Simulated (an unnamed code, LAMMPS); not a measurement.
# Ca2+ triflate in diglyme and diethyl carbonate and dimethoxyethane at 400 K (131 atoms): cheaper and dearer calculations compared, part 2 of 3

Aim: see how far forces, energy, pressure and gap of Ca2+ triflate in diglyme and diethyl carbonate and dimethoxyethane at 400 K (131 atoms) move when the settings change, and what each change costs. A setting counts as converged where the r.m.s. difference of forces stays under 1 % of the r.m.s. force.

unnamed code; Kohn-Sham DFT, PBE+D3(BJ), PAW (set soft_2), plane waves.

The cell: 32 C, 22 O, 68 H, 2 S, 6 F and 1 Ca. The network of contacts between molecules at the start is that of the classical potential that made the cell. The density was typed from a rule of thumb and may lie off the real one at this temperature. Only the Γ point is sampled in the main run, in a cell whose shortest periodic width is 11 Å.

So far. Step 4 (Support functions low): Forces differ from the reference by 6.0 meV/Å r.m.s., 0.54 % of their size, within a tolerance of 1 %; the energy by -4.6 meV/atom and the pressure by -0.027 GPa. It took 2.9 min and 14 cycles; the reference's time can't be set against it, since the two runs asked for unlike analyses.

## (5) Accuracy high

The program's preset is set to high. The cutoff stays at 420 eV, so this doesn't test the plane-wave basis.

This step: Kohn-Sham DFT, PBE+D3(BJ), PAW (set soft_2), plane waves (unnamed code).

Input file input.yaml:

```yaml
crystal:
  lattice:
    - [11.42886, 0.0, 0.0]
    - [0.0, 11.42886, 0.0]
    - [0.0, 0.0, 11.42886]
  atoms:
    [... the 131 atom lines of step 3 ...]
kpoints:
  mp_grid: { grid: [1, 1, 1] }
hamiltonian:
  xc: pbe
  dispersion: d3bj
scf:
  occupations: { method: fixed }
output:
  forces: true
  stress: true
  populations: true
  dos:
    method: { smearing: { sigma: 0.15 } }
    de: 0.1
    projected: { site_lists: { C: [C], Ca: [Ca], F: [F], H: [H], O: [O] } }
  eigenvalues: true
accuracy: high
```

Started as:

```
dft run input.yaml --threads 4 --pin off --max-ram 15872MiB --backend cpu --events-out ev --progress --plain --runs-dir out
```

Numbers of over 12 decimals in the logs are rounded to 6 here.

Log:

```text
[...]
Crystal: 131 atoms, lattice volume = 1492.824 Å³
Basis set: ecut = 420 eV, 29039 PW (Γ), exchange–correlation on 180×180×180 points (8 copies of the dense FFT grid, shifted against one another)
Bands: 327, of which v1, the nominal top of the filled ones, is band 196 counted from 1 (195 counted from 0)
Symmetry: 1 space group operations
[...]
k-points: 1
[...]
SCF iter   1: F=—  HF=-30060.482724 eV  |F-HF|=—  |Δ(HF+E_count)|=         —  Δρ=5.25e-3  dr2=5.52e-1  ethr=1.77e-3  ⟨swp⟩=4.0  Hψ=1220  notcnv=0  defer=128
[...]
SCF iter  11: F=—  HF=-30060.340559 eV  |F-HF|=—  |Δ(HF+E_count)|=  7.82e-10  Δρ=1.15e-6  dr2=1.76e-8  ethr=1.33e-11  ⟨swp⟩=2.0  Hψ=399  notcnv=0
SCF iter  12: F=-30060.340559 eV  HF=-30060.340559 eV  |F-HF|=3.06e-10  |Δ(HF+E_count)|=   3.51e-9  Δρ=2.80e-7  dr2=1.16e-9  ethr=1.00e-12  ⟨swp⟩=5.0  Hψ=1330  notcnv=0
SCF 1 converged in 12 iterations: F = -30060.340559 eV  dr2 = 1.16e-9
[...]
SCF converged after 12 iterations
Free energy (F): -30060.340559 eV
[...]
Internal energy: -30060.340559 eV  (E = F + TS)
E sigma→0 (E₀):  -30060.340559 eV
Fermi energy:    -0.359217 eV
[...]
Σ components = -30060.340559   (vs F -30060.340559, Δ=0.00e0)
--- Forces (eV/Å), atoms counted from 1 ---
  atom   1  C     -0.01139830     0.47740963    -0.51196813
  atom   2  O      1.66781174    -0.01625101    -1.93087606
  atom   3  C     -1.49914175     3.32104419     1.63727997
  atom   4  C      0.02453885     2.40632207     0.48673294
[...]
atom 131  Ca     0.26789369    -0.44211169     0.78977925
  max |Σ_I F_I| component: 1.80e-5 eV/Å
--- Stress (GPa, compression-positive) ---
        1.602880       0.058095       0.889729
        0.058096       1.544526       0.889561
        0.889729       0.889561       2.405284
  P = ⅓ Tr σ = 1.8509 GPa (18.509 kbar)
--- Band table (eV) ---
[...]
--- Löwdin populations: 131 sites ---
  site symbol       q [e]
     0      C      4.2240
     1      O      6.3570
     2      C      4.1065
[...]
130     Ca      8.2633
  spilling = 0.014511 (of n_electrons = 392.000000)
```

Run time: 24 s. Hardware: 4 threads of Arm Neoverse V1, shared host; peak memory 1.9 GiB.

Forces differ from the reference by 0.012 meV/Å r.m.s., 0.0011 % of their size, well within a tolerance of 1 %.

## (6) Cutoff 250 eV

The basis is cut, and this run measures the price in accuracy. It goes from 420 to 250 eV.

Changes to input.yaml since step 5:

```diff
@@ -19,3 +19,3 @@
   dos:
-    method: { smearing: { sigma: 0.15 } }
+    method: { smearing: { sigma: 0.1 } }
     de: 0.1
@@ -23,2 +23,3 @@
   eigenvalues: true
-accuracy: high
+basis:
+  ecutwfc: "250 eV"
```

Log:

```text
Warning: basis.ecutwfc = 250 eV is below the records' recommended 420 eV, and the density's cutoff is lower with it unless basis.ecutrho_ratio is high enough to keep the records' density cutoff: compare with a run at a higher cutoff
[...]
Crystal: 131 atoms, lattice volume = 1492.824 Å³
Basis set: ecut = 250 eV, 13397 PW (Γ), exchange–correlation on 120×120×120 points (8 copies of the dense FFT grid, shifted against one another)
Bands: 327, of which v1, the nominal top of the filled ones, is band 196 counted from 1 (195 counted from 0)
Symmetry: 1 space group operations
[...]
k-points: 1
[...]
SCF iter   1: F=—  HF=-29979.811671 eV  |F-HF|=—  |Δ(HF+E_count)|=         —  Δρ=3.82e-2  dr2=6.29e0  ethr=1.77e-3  ⟨swp⟩=5.0  Hψ=1199  notcnv=0  defer=128
[...]
SCF iter  11: F=-29978.230883 eV  HF=-29978.230883 eV  |F-HF|=6.54e-9  |Δ(HF+E_count)|=   5.94e-9  Δρ=1.14e-6  dr2=2.17e-8  ethr=2.55e-11  ⟨swp⟩=25.0  Hψ=2586  notcnv=0
SCF 1 converged in 11 iterations: F = -29978.230883 eV  dr2 = 2.17e-8
[...]
SCF converged after 11 iterations
Free energy (F): -29978.230883 eV
[...]
Internal energy: -29978.230883 eV  (E = F + TS)
E sigma→0 (E₀):  -29978.230883 eV
Fermi energy:    -0.318830 eV
[...]
--- Forces (eV/Å), atoms counted from 1 ---
  atom   1  C     -0.79281588     0.88302882    -0.44795654
  atom   2  O      2.18429641    -0.56177549    -1.21492841
  atom   3  C     -1.14649092     2.92875101     1.15910123
  atom   4  C     -0.20616069     2.18918362     0.20074770
  atom   5  O     -0.41632046    -1.55245471     0.04413960
  atom   6  C     -1.93871477    -2.90501988    -2.50461000
  atom   7  C      2.05418933     1.68781142    -1.35014404
  atom   8  O     -2.09345933    -2.28398449    -2.37830832
  atom   9  C      1.16740735     1.61427895     0.13377182
  atom  10  H     -0.08741874    -0.17634065     0.04075382
  atom  11  H     -0.38150031     0.01266936     0.33899778
  atom  12  H     -0.98639154     0.12673445     0.90614868
  atom  13  H     -1.73471372    -2.08959456    -1.72709628
  atom  14  H      2.61549923    -0.58713895     0.30944115
[...]
atom 130  F     -0.10235853     0.02043384     0.17441519
  atom 131  Ca     0.18570751    -0.46594446     0.77193014
  max |Σ_I F_I| component: 2.84e-4 eV/Å
--- Stress (GPa, compression-positive) ---
        3.923840       0.030504       0.935364
        0.030505       3.960301       0.787992
        0.935364       0.787992       4.712558
  P = ⅓ Tr σ = 4.1989 GPa (41.989 kbar)
--- Band table (eV) ---
[...]
--- Löwdin populations: 131 sites ---
  site symbol       q [e]
     0      C      4.2184
     1      O      6.3745
     2      C      4.1013
[...]
130     Ca      8.2546
  spilling = 0.014086 (of n_electrons = 392.000000)
```

Run time: 12 s. Hardware: 4 threads; peak memory 0.98 GiB.

The program notes that the cutoff lies under the one recommended for these potentials.

Forces differ from the reference by 318 meV/Å r.m.s., 28 % of their size, far over a tolerance of 1 %; the energy by +627 meV/atom, the pressure by +2.3 GPa and the gap by +0.015 eV. The setting is coarser than the default on purpose.

## (7) Cutoff 300 eV

The basis is cut, and this run measures the price in accuracy. It goes from 420 to 300 eV.

Changes to input.yaml since step 6:

```diff
@@ -17,5 +17,5 @@
   stress: true
-  populations: true
+  populations: intrinsic
   dos:
-    method: { smearing: { sigma: 0.1 } }
+    method: { smearing: { sigma: 0.08 } }
     de: 0.1
@@ -24,2 +24,2 @@
 basis:
-  ecutwfc: "250 eV"
+  ecutwfc: "300 eV"
```

Log:

```text
[...]
Crystal: 131 atoms, lattice volume = 1492.824 Å³
Basis set: ecut = 300 eV, 17557 PW (Γ), exchange–correlation on 144×144×144 points (8 copies of the dense FFT grid, shifted against one another)
Bands: 327, of which v1, the nominal top of the filled ones, is band 196 counted from 1 (195 counted from 0)
Symmetry: 1 space group operations
[...]
k-points: 1
[...]
SCF iter   1: F=—  HF=-30039.711408 eV  |F-HF|=—  |Δ(HF+E_count)|=         —  Δρ=1.39e-2  dr2=9.67e-1  ethr=1.77e-3  ⟨swp⟩=5.0  Hψ=1215  notcnv=0  defer=128
[...]
SCF iter  11: F=-30039.624834 eV  HF=-30039.624834 eV  |F-HF|=9.31e-9  |Δ(HF+E_count)|=   4.20e-9  Δρ=1.09e-6  dr2=1.73e-8  ethr=2.55e-11  ⟨swp⟩=4.0  Hψ=878  notcnv=0
SCF 1 converged in 11 iterations: F = -30039.624834 eV  dr2 = 1.73e-8
[...]
SCF converged after 11 iterations
Free energy (F): -30039.624834 eV
[...]
Internal energy: -30039.624834 eV  (E = F + TS)
E sigma→0 (E₀):  -30039.624834 eV
Fermi energy:    -0.347259 eV
[...]
--- Forces (eV/Å), atoms counted from 1 ---
  atom   1  C     -0.17269704     0.54795430    -0.49465235
  atom   2  O      1.87468348    -0.14654913    -1.85294319
  atom   3  C     -1.47304738     3.38392778     1.58079445
  atom   4  C      0.09721061     2.37673001     0.59913019
  atom   5  O     -0.82850837    -1.41400722    -0.59250337
  atom   6  C     -1.71744203    -3.21344183    -1.85673351
  atom   7  C      1.78642589     1.94783766    -2.06514843
  atom   8  O     -1.89214919    -2.42489090    -1.68154853
  atom   9  C      0.98672131     1.18394410    -0.26568394
  atom  10  H     -0.06381196    -0.17222254     0.09963154
  atom  11  H     -0.40785503    -0.02316847     0.32894793
  atom  12  H     -1.02136333     0.13861758     0.91569028
  atom  13  H     -1.74852401    -2.14208072    -1.78724801
  atom  14  H      2.67455233    -0.61437773     0.28416970
[...]
atom 130  F     -0.36501541    -0.03232325     0.33043550
  atom 131  Ca     0.26880853    -0.43660713     0.80756401
  max |Σ_I F_I| component: 1.64e-4 eV/Å
--- Stress (GPa, compression-positive) ---
        2.243241       0.039322       0.908807
        0.039322       2.398123       0.903588
        0.908807       0.903588       3.209030
  P = ⅓ Tr σ = 2.6168 GPa (26.168 kbar)
--- Band table (eV) ---
[...]
--- intrinsic populations: 131 sites ---
  site symbol       q [e]
     0      C      4.3053
     1      O      6.4135
     2      C      4.1834
[...]
130     Ca      8.2626
  spilling = 0.000000 (of n_electrons = 392.000000)
```

The job ended after 16 s (4 threads; peak memory 1.2 GiB; 60 s of CPU time).

Forces differ from the reference by 97 meV/Å r.m.s., 8.7 % of their size, far over a tolerance of 1 %; the energy by +158 meV/atom and the pressure by +0.77 GPa. The setting is coarser than the default on purpose.

## (8) K-mesh 2×2×2

Large cells are often run on few k-points; this run checks whether the reference had enough.

input.yaml, the sections that differ from step 7:

```yaml
kpoints:
  mp_grid: { grid: [2, 2, 2] }
output:
  forces: true
  stress: true
  populations: true
  dos:
    method: { smearing: { sigma: 0.1 } }
    de: 0.1
    projected: { site_lists: { C: [C], Ca: [Ca], F: [F], H: [H], O: [O] } }
  eigenvalues: true
# crystal, hamiltonian, scf: as in step 7
# basis: removed
```

Log:

```text
[...]
Crystal: 131 atoms, lattice volume = 1492.824 Å³
Basis set: ecut = 420 eV, 29039 PW (Γ), exchange–correlation on 160×160×160 points (8 copies of the dense FFT grid, shifted against one another)
Bands: 327, of which v1, the nominal top of the filled ones, is band 196 counted from 1 (195 counted from 0)
Symmetry: 1 space group operations
[...]
k-points: 8
[...]
SCF iter   1: F=—  HF=-30060.505628 eV  |F-HF|=—  |Δ(HF+E_count)|=         —  Δρ=5.25e-3  dr2=5.52e-1  ethr=1.77e-3  ⟨swp⟩=4.0  Hψ=9757  notcnv=0  defer=1018
[...]
SCF iter   9: F=—  HF=-30060.362512 eV  |F-HF|=—  |Δ(HF+E_count)|=   3.47e-7  Δρ=5.67e-6  dr2=4.43e-7  ethr=8.17e-10  ⟨swp⟩=2.0  Hψ=3171  notcnv=0  defer=1014
SCF iter  10: F=-30060.362512 eV  HF=-30060.362512 eV  |F-HF|=1.76e-8  |Δ(HF+E_count)|=   2.41e-8  Δρ=1.81e-6  dr2=5.31e-8  ethr=2.55e-11  ⟨swp⟩=18.5  Hψ=20938  notcnv=0
SCF 1 converged in 10 iterations: F = -30060.362512 eV  dr2 = 5.31e-8
[...]
SCF converged after 10 iterations
Free energy (F): -30060.362512 eV
[...]
Internal energy: -30060.362512 eV  (E = F + TS)
E sigma→0 (E₀):  -30060.362512 eV
Fermi energy:    -0.357887 eV
[...]
Σ components = -30060.362512   (vs F -30060.362512, Δ=0.00e0)
--- Forces (eV/Å), atoms counted from 1 ---
  atom   1  C     -0.01116365     0.47662068    -0.51200797
  atom   2  O      1.66726212    -0.01574423    -1.93113907
  atom   3  C     -1.48943516     3.31746699     1.64453201
  atom   4  C      0.02329820     2.40814730     0.48293417
[...]
atom 131  Ca     0.26778659    -0.44396517     0.78875494
  max |Σ_I F_I| component: 1.40e-4 eV/Å
--- Stress (GPa, compression-positive) ---
        1.605955       0.059372       0.890864
        0.059372       1.544763       0.887864
        0.890864       0.887864       2.406728
  P = ⅓ Tr σ = 1.8525 GPa (18.525 kbar)
--- Band table (eV; the first three rows and the last of 8) ---
[...]
--- Löwdin populations: 131 sites ---
  site symbol       q [e]
     0      C      4.2240
     1      O      6.3569
     2      C      4.1065
[...]
130     Ca      8.2635
  spilling = 0.014513 (of n_electrons = 392.000000)
```

Run time: 2.9 min. Hardware: 4 threads; peak memory 9.3 GiB.

Forces differ from the reference by 1.8 meV/Å r.m.s., 0.16 % of their size, well within a tolerance of 1 %; the energy by -0.17 meV/atom and the gap by -0.0099 eV. It took 2.9 min and 10 cycles; the reference's time can't be set against it, since the two runs asked for unlike analyses.

## (9) Norm-conserving potentials (1320 eV)

Another set of potentials is tried, to see how much of the result hangs on them. Both sets freeze the same number of core electrons. Besides, the cutoff goes from 420 to 1320 eV.

This step: Kohn-Sham DFT, PBE+D3(BJ), norm-conserving pseudopotentials, plane waves (unnamed code).

input.yaml, the sections that differ from step 8:

```yaml
kpoints:
  mp_grid: { grid: [1, 1, 1] }
hamiltonian:
  xc: pbe
  dispersion: d3bj
  pseudopotentials: { kind: nc }
output:
  forces: true
  stress: true
  populations: true
  dos:
    method: { smearing: { sigma: 0.15 } }
    de: 0.1
    projected: { site_lists: { C: [C], Ca: [Ca], F: [F], H: [H], O: [O] } }
  eigenvalues: true
# crystal, scf: as in step 8
```

Log:

```text
[...]
Crystal: 131 atoms, lattice volume = 1492.824 Å³
Basis set: ecut = 1320 eV, 162747 PW (Γ), exchange–correlation on 288×288×288 points (8 copies of the dense FFT grid, shifted against one another)
Bands: 327, of which v1, the nominal top of the filled ones, is band 196 counted from 1 (195 counted from 0)
Symmetry: 1 space group operations
[...]
k-points: 1
[...]
SCF iter   1: F=—  HF=-22487.156880 eV  |F-HF|=—  |Δ(HF+E_count)|=         —  Δρ=2.62e-1  dr2=2.76e3  ethr=3.10e-3  ⟨swp⟩=17.0  Hψ=2411  notcnv=0  defer=131
[...]
SCF iter  17: F=—  HF=-22290.958932 eV  |F-HF|=—  |Δ(HF+E_count)|=   1.55e-7  Δρ=3.43e-6  dr2=1.56e-7  ethr=1.74e-10  ⟨swp⟩=4.0  Hψ=511  notcnv=0  defer=129
SCF iter  18: F=-22290.958932 eV  HF=-22290.958932 eV  |F-HF|=5.60e-9  |Δ(HF+E_count)|=   3.69e-8  Δρ=1.12e-6  dr2=1.61e-8  ethr=2.55e-11  ⟨swp⟩=28.0  Hψ=4226  notcnv=0
SCF 1 converged in 18 iterations: F = -22290.958932 eV  dr2 = 1.61e-8
SCF converged after 18 iterations
Free energy (F): -22290.958932 eV
[...]
Internal energy: -22290.958932 eV  (E = F + TS)
E sigma→0 (E₀):  -22290.958932 eV
Fermi energy:    -0.353645 eV
[...]
Σ components = -22290.958932   (vs F -22290.958932, Δ=0.00e0)
--- Forces (eV/Å), atoms counted from 1 ---
  atom   1  C     -0.04179389     0.48623212    -0.49456533
  atom   2  O      1.67365218    -0.01837354    -1.93776741
  atom   3  C     -1.47231941     3.30220577     1.61545979
  atom   4  C      0.01272537     2.39152058     0.48534723
[...]
atom 131  Ca     0.26156260    -0.44006377     0.79150048
  max |Σ_I F_I| component: 4.71e-5 eV/Å
--- Stress (GPa, compression-positive) ---
        1.598664       0.058266       0.909313
        0.058266       1.568040       0.896168
        0.909313       0.896168       2.397671
  P = ⅓ Tr σ = 1.8548 GPa (18.548 kbar)
--- Band table (eV) ---
[...]
--- Löwdin populations: 131 sites ---
  site symbol       q [e]
     0      C      4.1934
     1      O      6.3596
     2      C      4.0818
[...]
130     Ca      8.2706
  spilling = 0.014960 (of n_electrons = 392.000000)
```

Elapsed: 3.1 min, on 4 threads; peak memory 7 GiB; 12 min of CPU time.

Forces differ from the reference by 16 meV/Å r.m.s., 1.5 % of their size; the gap by -0.013 eV. It took 3.1 min and 18 cycles; the reference's time can't be set against it, since the two runs asked for unlike analyses.

## (10) The ladder side by side

Each row is set against the plane-wave reference (Kohn-Sham DFT, PBE+D3(BJ), PAW (set soft_2), plane waves; r.m.s. force component 1.12 eV/Å). Energies are set beside the reference only for runs with its functional, potentials and electron count. The program adds a Pulay correction for the finite basis to its stress, so pressure follows the cutoff otherwise than in a code without one. Times are for 4 threads of Arm Neoverse V1, shared host. The reference's time includes ELF and grids, which some other runs skip.

```
                                 run  Δ force, r.m.s. (meV/Å)  share of r.m.s. force (%)  Δ energy (meV/atom)  Δ pressure (GPa)  Δ gap (eV)  cycles     time  host memory (GiB)
                           reference                        -                          -                    -                 -           -      10     22 s                1.8
               support functions low                     6.02                      0.539                -4.65           -0.0269     -0.0023      14  2.9 min                3.5
                       accuracy high                    0.012                     0.0011                    0                 0           0      12     24 s                1.9
                       cutoff 250 eV                      318                       28.5                  627              2.35      0.0149      11     12 s               0.98
                       cutoff 300 eV                     97.1                       8.69                  158             0.766      0.0036      11     16 s                1.2
                        k-mesh 2×2×2                     1.77                      0.159               -0.168            0.0016     -0.0099      10  2.9 min                9.3
norm-conserving potentials (1320 eV)                     16.5                       1.47                    -            0.0039     -0.0132      18  3.1 min                7.0
```

(Continued in part 3 of 3.)

[Logs are printed without paths, hosts, clocks, repeated set-up lines and the standing remarks that a program may print on its own settings, such as how far it seeks lower states.]

[Hosts, paths, dates, database ids (printed as entryN), source tags and the programs' standing remarks are cut or masked in the printed files.]
